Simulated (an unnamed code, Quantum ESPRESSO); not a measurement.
**CaF2 [001], fluorite: uniaxial strain and lateral response**

The c axis is held at a set length while the cell relaxes sideways. How do the lateral strain and the stress follow? The strained cell has c along the load; unstrained it is a = 3.8320 Å, b = 3.8320 Å, c = 5.4193 Å, α = 90.00°, β = 90.00°, γ = 90.00°, with 6 atoms.

Calculated with Quantum ESPRESSO 7.5, PBEsol, GBRV 1.5 ultrasoft potentials, cutoff 680 eV, Fermi–Dirac smearing 0.02 eV, k-mesh 7×7×5, no spin polarisation, no spin-orbit coupling.

Relaxed positions at 0 %:

```
atom       x       y       z
  Ca  0.0000  0.0000  0.0000
  Ca  0.5000  0.5000  0.5000
   F  0.5000  0.0000  0.2500
   F  0.5000  0.0000  0.7500
   F  0.0000  0.5000  0.7500
   F  0.0000  0.5000  0.2500
```

```
ε_c (%)   a (Å)   c (Å)  ε_a (%)  σ (GPa, tension positive)
     −3  3.8583  5.2567    0.687                      −4.55
     −1  3.8407  5.3651    0.228                      −1.47
      0  3.8320  5.4193    0.000                       0.00
      1  3.8234  5.4735   −0.224                       1.44
      2  3.8158  5.5277   −0.423                       2.86
      3  3.8080  5.5819   −0.628                       4.24
```

**Question.** Fit both responses and give the free strain and the stress at −2 %, a row left out above.

Least squares with y = y0 + y1 ε + y2 ε² (ε in %) gives ε_a = 0.000 + (−0.2196) ε + (0.0034) ε² and σ = 0.00 + (1.464) ε + (−0.017) ε² GPa. The linear terms put the ratio of free to applied strain at −0.220 and the Young modulus at 146 GPa.

At −2 % the free strain comes out as 0.452 %. The run itself gives 0.461 %, so the estimate misses by 0.009 %; the fitted rows themselves lie up to 0.008 % off the law.

The stress comes out as −3.00 GPa. The run itself gives −2.98 GPa, so the estimate misses by 0.02 GPa; the fitted rows themselves lie up to 0.01 GPa off the law.

Along a cube axis ν = C12/(C11 + C12) and Y = (C11 − C12)(C11 + 2C12)/(C11 + C12), so C11 = Y(1 − ν)/[(1 + ν)(1 − 2ν)] = 167 GPa and C12 = 47 GPa.

The negative ε² term means that the crystal stiffens in compression and softens in tension.

The same fit over all rows at other levels or in other programs gives the strain ratio = −0.221 with PBEsol (unnamed code).

Wall times in the study that this comes from, which may hold more runs than are used here (PBEsol, CaF2), on shared hosts:

| program | run | atoms | k-mesh | cutoff | hardware | runs | wall time |
| --- | --- | --- | --- | --- | --- | --- | --- |
| unnamed code | cell relaxation | 3 | 9×9×9 | 600 eV | 4 threads of Arm Neoverse V1 | 1 | 2.5 s |
| unnamed code | cell relaxation and bands | 6 | 7×7×5 | 600 eV | 4 threads of Arm Neoverse V1 | 7 | 8.9 to 10 s each |

[Logs are printed without paths, hosts, clocks, repeated set-up lines and the standing remarks that a program may print on its own settings, such as how far it seeks lower states.]
